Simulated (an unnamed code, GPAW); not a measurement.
## benzene-1,3-dithiol between two Cu chains: relaxation, then transmission at several levels

Aim: the conductance of benzene-1,3-dithiol between two Cu chains after relaxation, and whether geometry, basis or functional moves it most.

Program: GPAW 26.7.0 and the unnamed code. Level of theory: unnamed-code plane waves; relaxation of the junction with the lead ends held; PAW set soft_1, in the first sound run; inputs show where later runs differ. Results are calculated unless marked as measured.

Report form: the programs' logs are mostly left out.

## (1) The structure

The cell holds 24 atoms: 12 Cu, 2 S, 4 H and 6 C. Its edges and angles: a = 18.212 Å, b = 9.410 Å, c = 30.678 Å, α = 90.0°, β = 90.0°, γ = 90.0°. Regions: left lead, 6 atoms (6 Cu); channel, 12 atoms (2 S, 4 H and 6 C); right lead, 6 atoms (6 Cu). Vacuum lies along a and b. The structure is stacked along c, and the current runs across the ab planes.

## (2) Relaxing the atoms

Transmission follows bond lengths closely, so the atoms between the held lead ends are relaxed first, from a slightly shaken start that lets symmetry break.

input.yaml reads:

```yaml
crystal:
  lattice:
    - [18.2123054176, 0.0, 0.0]
    - [0.0, 9.4101444134, 0.0]
    - [0.0, 0.0, 30.6778005739]
  atoms:
    - { symbol: Cu, position: [0.5, 0.5, 0.0374863901] }
    - { symbol: Cu, position: [0.5, 0.5, 0.1124591703] }
    - { symbol: Cu, position: [0.5, 0.5, 0.1874319505] }
    - { symbol: Cu, position: [0.5, 0.5, 0.2624047308] }
    - { symbol: Cu, position: [0.5022250022, 0.5010937895, 0.3362402161] }
    - { symbol: Cu, position: [0.4996918251, 0.4989177703, 0.4121276452] }
    - { symbol: S, position: [0.5997806471, 0.6496618938, 0.4108693928] }
    - { symbol: H, position: [0.7521810784, 0.65309607, 0.4309970694] }
    - { symbol: C, position: [0.6479189448, 0.6501402453, 0.4621872405] }
    - { symbol: C, position: [0.7241416752, 0.6499994472, 0.4606590925] }
    - { symbol: H, position: [0.547524124, 0.6560122334, 0.4986873532] }
    - { symbol: C, position: [0.6093574427, 0.6471337505, 0.5010721903] }
    - { symbol: C, position: [0.762305251, 0.6576211799, 0.4993056623] }
    - { symbol: H, position: [0.8180991296, 0.6497156797, 0.4997634477] }
    - { symbol: C, position: [0.7267735521, 0.654867832, 0.5406659177] }
    - { symbol: C, position: [0.645378898, 0.6506509412, 0.5392168238] }
    - { symbol: H, position: [0.7559636504, 0.6519009414, 0.5695866221] }
    - { symbol: S, position: [0.6014653595, 0.6509625819, 0.590043246] }
    - { symbol: Cu, position: [0.4977853591, 0.4992484757, 0.5884608129] }
    - { symbol: Cu, position: [0.5019644039, 0.4955631285, 0.6601530398] }
    - { symbol: Cu, position: [0.5, 0.5, 0.7375952692] }
    - { symbol: Cu, position: [0.5, 0.5, 0.8125680495] }
    - { symbol: Cu, position: [0.5, 0.5, 0.8875408297] }
    - { symbol: Cu, position: [0.5, 0.5, 0.9625136099] }
kpoints:
  mp_grid: { grid: [1, 1, 3] }
hamiltonian:
  xc: pbe
  pseudopotentials: { kind: paw, paw: { folder: soft_1 } }
scf:
  occupations: { method: fermi_dirac, width: 0.1 }
relax:
  f_tol: 0.03
  max_steps: 80
  constraints: [{ sites: [0, 1, 2, 3, 20, 21, 22, 23] }]
```

Command:

```
dft run input.yaml --threads 4 --pin off --max-ram 8192MiB --backend cpu --events-out ev --progress --plain --runs-dir out
```

The job ended after 35 min (4 threads of Arm Neoverse V1, shared host; peak memory 5.3 GiB; 2.3 h of CPU time).

Step by step (22 of 40):

```csv
step,energy less that of the first step (eV),largest force component (eV/Å)
1,0.0000,3.7852
3,-1.1291,0.7279
5,-1.4788,0.2399
7,-1.7341,0.1808
8,-1.8318,0.1555
10,-2.0564,0.3353
12,-2.2626,0.2590
14,-2.4530,0.1601
16,-2.6061,0.1948
18,-2.7327,0.1136
20,-2.8213,0.1423
21,-2.8585,0.0854
23,-2.9199,0.1282
25,-2.9668,0.1486
27,-3.0009,0.0743
29,-3.0207,0.1318
31,-3.0299,0.1580
33,-3.0374,0.1549
34,-3.0402,0.1331
36,-3.0445,0.0350
38,-3.0461,0.0946
40,-3.0470,0.0229
```

The atoms that moved most (Å):

```csv
atom,dx,dy,dz,length
H17,-2.976,-1.959,-0.662,3.624
H14,-2.763,-2.141,-0.593,3.546
C15,-2.880,-1.718,-0.737,3.433
C13,-2.777,-1.858,-0.637,3.401
S18,-2.997,-1.073,-0.905,3.310
C16,-2.727,-1.216,-0.744,3.077
C10,-2.619,-1.452,-0.697,3.075
H8,-2.531,-1.570,-0.693,3.058
```

Numbers from this step:

```yaml
free_energy: -82853.6151 eV
smearing_term_ts: 0.3864 eV
symmetry_operations: 1
```

The relaxation lowered the energy of the cell by 3.05 eV.

## (3) Plane-wave reference (PBE)

A plane-wave run comes first: its basis does not favour the atoms, so it serves as the reference for the orbital bases.

This step: unnamed-code plane waves; Landauer transmission by layers, zero bias; PAW set soft_1 (unnamed code).

input.yaml reads:

```yaml
crystal:
  lattice:
    - [18.2123054176, 0.0, 0.0]
    - [0.0, 9.4101444134, 0.0]
    - [0.0, 0.0, 30.6778005739]
  atoms:
    - { symbol: Cu, position: [0.5, 0.5, 0.0374863901] }
    - { symbol: Cu, position: [0.5, 0.5, 0.1124591703] }
    - { symbol: Cu, position: [0.5, 0.5, 0.1874319505] }
    - { symbol: Cu, position: [0.5, 0.5, 0.2624047308] }
    - { symbol: Cu, position: [0.5346691646, 0.6258551465, 0.3269967512] }
    - { symbol: Cu, position: [0.4475569072, 0.4445275988, 0.3328900729] }
    - { symbol: S, position: [0.4651633447, 0.6033083036, 0.3858281703] }
    - { symbol: H, position: [0.6131889715, 0.4862996924, 0.4084048374] }
    - { symbol: C, position: [0.5077248485, 0.5447337547, 0.4357814241] }
    - { symbol: C, position: [0.5803127977, 0.4957059306, 0.4379450528] }
    - { symbol: H, position: [0.4096151111, 0.597403664, 0.4721181737] }
    - { symbol: C, position: [0.4657935916, 0.5578376481, 0.4738844362] }
    - { symbol: C, position: [0.609850697, 0.4601412265, 0.4785374129] }
    - { symbol: H, position: [0.666366245, 0.4222328424, 0.4804233942] }
    - { symbol: C, position: [0.5686268226, 0.4723466669, 0.5166492395] }
    - { symbol: C, position: [0.4956666204, 0.5213797441, 0.5149594031] }
    - { symbol: H, position: [0.592542626, 0.4436733926, 0.5480118677] }
    - { symbol: S, position: [0.4369007871, 0.5368959676, 0.5605376702] }
    - { symbol: Cu, position: [0.4888387444, 0.5363567176, 0.6228281623] }
    - { symbol: Cu, position: [0.5265634816, 0.6602196479, 0.6837489338] }
    - { symbol: Cu, position: [0.5, 0.5, 0.7375952692] }
    - { symbol: Cu, position: [0.5, 0.5, 0.8125680495] }
    - { symbol: Cu, position: [0.5, 0.5, 0.8875408297] }
    - { symbol: Cu, position: [0.5, 0.5, 0.9625136099] }
kpoints:
  mp_grid: { grid: [1, 1, 3] }
hamiltonian:
  xc: pbe
  pseudopotentials: { kind: paw, paw: { folder: soft_1 } }
scf:
  occupations: { method: fermi_dirac, width: 0.1 }
output:
  transmission:
    leads: [[0, 1]]
    e_range: [-2, 2]
    de: 0.025
    kmesh: [1, 1]
    reduced_basis: true
  write_potential: true
  write_density: true
  volumetric_format: npy
  elf: true
```

Elapsed: 6.1 min, on 4 threads; peak memory 5.6 GiB.

The run ended with an error after its SCF cycle had converged; no result of it is taken.

The program's message: “Error: transmission: the layers need 8.76 GiB and 6.59 GiB are left: raise the memory limit; a lower cutoff, a narrower range of energies or a smaller cross-section takes less, and so, most of all in …”

## (4) GPAW, dzp

The script solves lead and junction separately, takes H and S in the orbital basis, and joins semi-infinite leads through their self-energies; the dzp basis is the working standard.

This step: GPAW LCAO, PAW setups; Landauer transmission from Green's functions with principal layers (ASE), zero bias (GPAW 26.7.0).

run.py reads:

```python
import json
import numpy as np
from ase import Atoms
from ase.transport.calculators import TransportCalculator
from gpaw import GPAW, FermiDirac
from gpaw.lcao.tools import get_lcao_hamiltonian
from scipy.linalg import eigh

# The junction with lead layers at both ends, along the third cell vector
device = Atoms(
    ['Cu', 'Cu', 'Cu', 'Cu', 'Cu', 'Cu', 'S', 'H', 'C', 'C', 'H', 'C', 'C', 'H', 'C', 'C', 'H', 'S', 'Cu', 'Cu', 'Cu', 'Cu', 'Cu', 'Cu'],
    positions=[
        [9.10615, 4.70507, 1.15000],
        [9.10615, 4.70507, 3.45000],
        [9.10615, 4.70507, 5.75000],
        [9.10615, 4.70507, 8.05000],
        [9.73756, 5.88939, 10.03154],
        [8.15104, 4.18307, 10.21234],
        [8.47170, 5.67722, 11.83636],
        [11.16758, 4.57615, 12.52896],
        [9.24684, 5.12602, 13.36882],
        [10.56883, 4.66466, 13.43519],
        [7.46004, 5.62165, 14.48355],
        [8.48318, 5.24933, 14.53773],
        [11.10679, 4.33000, 14.68048],
        [12.13607, 3.97327, 14.73833],
        [10.35601, 4.44485, 15.84966],
        [9.02723, 4.90626, 15.79782],
        [10.79157, 4.17503, 16.81180],
        [7.95697, 5.05227, 17.19606],
        [8.90288, 5.04719, 19.10700],
        [9.58993, 6.21276, 20.97591],
        [9.10615, 4.70507, 22.62780],
        [9.10615, 4.70507, 24.92780],
        [9.10615, 4.70507, 27.22780],
        [9.10615, 4.70507, 29.52780]],
    cell=[[18.21231, 0.0, 0.0], [0.0, 9.41014, 0.0], [0.0, 0.0, 30.6778]],
    pbc=True)

# One principal layer of the lead: the first 3 atoms of the device
lead = Atoms(
    ['Cu', 'Cu', 'Cu'],
    positions=[
        [9.10615, 4.70507, 1.15000],
        [9.10615, 4.70507, 3.45000],
        [9.10615, 4.70507, 5.75000]],
    cell=[[18.21231, 0.0, 0.0], [0.0, 9.41014, 0.0], [0.0, 0.0, 6.9]],
    pbc=True)

settings = dict(mode='lcao', basis='dzp', xc='PBE', h=0.2,
                occupations=FermiDirac(0.1), maxiter=250,
                mixer=dict(beta=0.1, nmaxold=8, weight=100.0),
                convergence=dict(density=0.0001))
energies = np.arange(-2, 2 + 1e-9, 0.025)
eta = 0.0001
n1, n2 = 1, 1
# k and -k transmit alike, so half of the mesh across the current serves
mesh = [(i, j) for i in range(n1) for j in range(n2) if (i, j) <= (-i % n1, -j % n2)]
weights = np.array([1 if (i, j) == (-i % n1, -j % n2) else 2 for i, j in mesh]) / (n1 * n2)

# [... helper functions left out ...]
fermi_lead = ground_state(lead, (1, 1, 16), 'lead.txt')
fermi_device = ground_state(device, (1, 1, 3), 'device.txt')
# [... loop over the mesh left out, but for ...]
        # Shift the lead onto the potential of the device's first layer
        shift = ((H[:, 0, 0] - H0[:, 0, 0]) / S0[0, 0]).real.mean()
# [...]
kT = 8.617333e-5 * 300
bias = [0.1, 0.2, 0.5, 1.0, 1.5, 2.0]
# [... integrals and printing left out ...]
```

Command:

```
OMP_NUM_THREADS=1 OPENBLAS_NUM_THREADS=1 python run.py
```

Numbers from this step:

```
conductance                                             : 0.009695 G₀
largest coupling past the next principal layer          : 4.59e-5 eV
largest misfit of the first principal layer             : 0.1149 eV
shift that aligns the lead                              : -0.03504 eV
basis functions of the junction                         : 304
basis functions of a principal layer                    : 45
transmission at the Fermi level (one spin)              : 0.009833
open channels of the lead at the Fermi level (one spin) : 1
```

One spin. Transmission, zone mean against energy, zero at the Fermi level:

```csv
energy (eV),"transmission, zone mean"
-2.000,0.00936
-1.900,0.00723
-1.875,0.0589
-1.800,4.8e-4
-1.700,0.0269
-1.650,0.302
-1.600,0.162
-1.550,0.270
-1.500,0.257
-1.400,0.101
-1.300,0.0379
-1.225,0.154
-1.200,0.0520
-1.100,0.0397
-1.000,0.0851
-0.900,0.268
-0.800,0.0358
-0.700,0.0218
-0.600,0.0148
-0.500,0.0130
-0.400,0.0136
-0.300,0.0155
-0.200,0.00425
-0.100,0.00904
0.000,0.00983
0.100,0.00943
0.200,0.00860
0.300,0.00766
0.400,0.00676
0.500,0.00595
0.600,0.00526
0.700,0.00473
0.800,0.00436
0.900,0.00435
1.000,0.00612
1.100,8.7e-6
1.200,0.00113
1.300,0.00131
1.400,0.00127
1.500,0.00119
1.600,0.00108
1.700,9.8e-4
1.800,8.7e-4
1.900,7.5e-4
2.000,6.4e-4
```

Crossings of the lead's bands, unfolded to its shortest repeat. Open channels, zone mean against energy, zero at the Fermi level:

```csv
energy (eV),"open channels, zone mean"
-2.000,1
-1.900,1
-1.800,1
-1.700,3
-1.600,3
-1.500,3
-1.400,3
-1.300,3
-1.200,4
-1.100,4
-1.000,4
-0.900,4
-0.800,6
-0.700,6
-0.600,6
-0.500,4
-0.400,4
-0.300,4
-0.200,3
-0.100,1
0.000,1
0.100,1
0.200,1
0.300,1
0.400,1
0.500,1
0.600,1
0.700,1
0.800,1
0.900,1
1.000,1
1.100,1
1.200,1
1.300,1
1.400,1
1.500,1
1.600,1
1.700,1
1.800,1
1.900,1
2.000,1
```

Not self-consistent under bias; the bias window is split evenly. Current through one cell, from the zero-bias transmission against bias:

```csv
bias (V),"current through one cell, from the zero-bias transmission (μA)"
0.100,0.0747
0.200,0.147
0.500,0.329
1.000,0.714
1.500,1.17
2.000,3.48
```

Transmission of the three most open eigenchannels against energy, zero at the Fermi level:

```csv
energy (eV),channel 1,channel 2,channel 3
-2.000,0.00936,0,0
-1.900,0.00723,0,0
-1.800,4.8e-4,4.1e-12,0
-1.700,0.0268,1.4e-4,4.3e-7
-1.600,0.140,0.0222,1.5e-6
-1.500,0.218,0.0386,6.3e-6
-1.400,0.0905,0.0109,9.7e-7
-1.300,0.0229,0.0149,3.3e-6
-1.200,0.0344,0.0177,5.5e-6
-1.100,0.0386,0.00113,4.8e-7
-1.000,0.0814,0.00375,3.4e-7
-0.900,0.244,0.0234,9.3e-7
-0.800,0.0247,0.0111,3.9e-7
-0.700,0.0217,7.6e-5,1.7e-7
-0.600,0.0148,1.5e-5,6.2e-8
-0.500,0.0130,2.4e-6,1.5e-8
-0.400,0.0136,2.2e-6,1.0e-8
-0.300,0.0155,2.0e-5,6.6e-9
-0.200,0.00408,1.7e-4,1.7e-9
-0.100,0.00904,0,0
0.000,0.00983,0,0
0.100,0.00943,0,0
0.200,0.00860,0,0
0.300,0.00766,0,0
0.400,0.00676,0,0
0.500,0.00595,0,0
0.600,0.00526,0,0
0.700,0.00473,0,0
0.800,0.00436,0,0
0.900,0.00435,0,0
1.000,0.00612,0,0
1.100,8.7e-6,0,0
1.200,0.00113,0,0
1.300,0.00131,0,0
1.400,0.00127,0,0
1.500,0.00119,0,0
1.600,0.00108,0,0
1.700,9.8e-4,0,0
1.800,8.7e-4,0,0
1.900,7.5e-4,0,0
2.000,6.4e-4,0,0
```

Couplings past the next layer reach 4.6e-5 eV, small enough to drop; the matrix elements of the cell's first layer differ from the bulk lead's by up to 0.11 eV. That layer keeps its own values in the calculation, and only beyond it is the lead taken as perfect. The Fermi levels of lead and junction count from different zeros of potential, one for each periodic cell; with both set to zero, the small remaining shift is what aligns them. By hand: G = 0.009695 × 77.48 μS = 0.751 μS, a resistance of 1331 kΩ; at 0.1 V a linear junction would pass 0.0751 μA, and the integral over the bias window gives 0.0747 μA.

## (5) Single-zeta polarised basis

The second zeta is dropped, the polarisation orbitals stay.

run.py, as its differences from that of step 4:

```diff
@@ -49,3 +49,3 @@
 
-settings = dict(mode='lcao', basis='dzp', xc='PBE', h=0.2,
+settings = dict(mode='lcao', basis='szp(dzp)', xc='PBE', h=0.2,
                 occupations=FermiDirac(0.1), maxiter=250,
```

Numbers from this step:

```
conductance                                    : 0.01608 G₀
largest coupling past the next principal layer : 4.61e-5 eV
largest misfit of the first principal layer    : 0.1432 eV
shift that aligns the lead                     : -0.02840 eV
basis functions of the junction                : 196
basis functions of a principal layer           : 27
transmission at the Fermi level (one spin)     : 0.01612
```

One spin. The transmission, zone mean by energy, zero at the Fermi level:

```csv
energy (eV),"transmission, zone mean"
-2.000,0.00221
-1.900,0.00449
-1.800,0.0229
-1.700,0.0498
-1.600,0.0221
-1.550,0.358
-1.500,0.132
-1.400,0.106
-1.300,0.0367
-1.200,0.0204
-1.100,0.0238
-1.000,0.0214
-0.900,0.0355
-0.850,0.147
-0.800,0.0271
-0.700,0.0193
-0.600,0.00926
-0.500,0.00550
-0.400,0.00313
-0.300,0.0266
-0.200,0.0209
-0.100,0.0176
0.000,0.0161
0.100,0.0143
0.200,0.0125
0.300,0.0109
0.400,0.00952
0.500,0.00836
0.600,0.00744
0.700,0.00673
0.800,0.00630
0.900,0.00623
1.000,0.00709
1.100,0.0162
1.150,0.142
1.200,1.3e-5
1.300,0.00111
1.400,0.00158
1.500,0.00176
1.600,0.00184
1.700,0.00189
1.800,0.00195
1.900,0.00204
2.000,0.00216
```

Not self-consistent under bias; the bias window is split evenly. Table of current through one cell, from the zero-bias transmission by bias:

```csv
bias (V),"current through one cell, from the zero-bias transmission (μA)"
0.100,0.124
0.200,0.248
0.500,0.631
1.000,1.04
1.500,1.43
2.000,2.40
```

Table of transmission of the three most open eigenchannels by energy, zero at the Fermi level:

```csv
energy (eV),channel 1,channel 2,channel 3
-2.000,0.00221,0,0
-1.900,0.00449,0,0
-1.800,0.0229,6.7e-12,0
-1.700,0.0496,1.8e-4,6.0e-8
-1.600,0.0185,0.00357,1.5e-7
-1.500,0.129,0.00339,4.8e-6
-1.400,0.104,0.00214,5.2e-6
-1.300,0.0342,0.00247,4.9e-6
-1.200,0.0158,0.00458,9.5e-6
-1.100,0.0165,0.00733,4.3e-6
-1.000,0.0206,8.6e-4,7.3e-8
-0.900,0.0293,0.00622,8.9e-7
-0.800,0.0218,0.00537,9.6e-7
-0.700,0.0190,3.2e-4,2.1e-7
-0.600,0.00922,3.7e-5,5.3e-8
-0.500,0.00543,6.3e-5,1.0e-8
-0.400,0.00260,5.3e-4,3.3e-9
-0.300,0.0263,2.8e-4,1.9e-9
-0.200,0.0209,6.2e-5,5.3e-10
-0.100,0.0176,0,0
0.000,0.0161,0,0
0.100,0.0143,0,0
0.200,0.0125,0,0
0.300,0.0109,0,0
0.400,0.00952,0,0
0.500,0.00836,0,0
0.600,0.00744,0,0
0.700,0.00673,0,0
0.800,0.00630,0,0
0.900,0.00623,0,0
1.000,0.00709,0,0
1.100,0.0162,0,0
1.200,1.3e-5,0,0
1.300,0.00111,0,0
1.400,0.00158,0,0
1.500,0.00176,0,0
1.600,0.00184,0,0
1.700,0.00189,0,0
1.800,0.00195,0,0
1.900,0.00204,0,0
2.000,0.00216,0,0
```

The conductance, 0.0161 G₀, lies 66 % above that of the dzp run.

## (6) Minimal basis

One function for each valence shell of the setup, as for a first survey of a large system.

run.py, as its differences from that of step 5:

```diff
@@ -49,3 +49,3 @@
 
-settings = dict(mode='lcao', basis='szp(dzp)', xc='PBE', h=0.2,
+settings = dict(mode='lcao', basis='sz(dzp)', xc='PBE', h=0.2,
                 occupations=FermiDirac(0.1), maxiter=250,
```

This step gave:

| Item | Value |
| --- | --- |
| conductance | 0.01657 G₀ |
| largest coupling past the next principal layer | 4.64e-5 eV |
| largest misfit of the first principal layer | 0.1358 eV |
| shift that aligns the lead | -0.02010 eV |
| basis functions of the junction | 108 |
| basis functions of a principal layer | 18 |
| transmission at the Fermi level (one spin) | 0.01665 |

One spin. The transmission, zone mean by energy, zero at the Fermi level:

energy (eV), transmission, zone mean and a bar:
```
   -2.000      0.003 #
   -1.900      0.152 #############################
   -1.800      0.002 
   -1.600      0.136 ##########################
   -1.400      0.058 ###########
   -1.375      0.068 #############
   -1.200      0.104 ####################
   -1.000      0.002 
   -0.800      0.025 #####
   -0.600      0.005 #
   -0.400      0.012 ##
   -0.200      0.021 ####
    0.000      0.017 ###
    0.200      0.013 ###
    0.400      0.011 ##
    0.600      0.009 ##
    0.800      0.008 #
    1.000      0.009 ##
    1.150      0.160 ##############################
    1.200      0.000 
    1.400      0.003 
    1.600      0.003 #
    1.800      0.003 #
    2.000      0.003 #
```

The conductance, 0.0166 G₀, lies 71 % above that of the dzp run.

## (7) LDA in the dzp basis: xc = "LDA"

Back in the dzp basis, the functional changes from PBE to LDA, to set the spread between functionals beside that between bases.

run.py, as its differences from that of step 6:

```diff
@@ -49,3 +49,3 @@
 
-settings = dict(mode='lcao', basis='sz(dzp)', xc='PBE', h=0.2,
+settings = dict(mode='lcao', basis='dzp', xc='LDA', h=0.2,
                 occupations=FermiDirac(0.1), maxiter=250,
```

Numbers from this step:

```
conductance                                    : 0.009082 G₀
largest coupling past the next principal layer : 3.59e-5 eV
largest misfit of the first principal layer    : 0.1181 eV
shift that aligns the lead                     : -0.03595 eV
basis functions of the junction                : 304
basis functions of a principal layer           : 45
transmission at the Fermi level (one spin)     : 0.009243
```

The conductance, 0.00908 G₀, lies 6.3 % below that of the dzp run.

(Part 1 of 2 ends here.)

[Logs are printed without paths, hosts, clocks, repeated set-up lines and the standing remarks that a program may print on its own settings, such as how far it seeks lower states.]

[Hosts, paths, dates, database ids (printed as entryN), source tags and the programs' standing remarks are cut or masked in the printed files.]
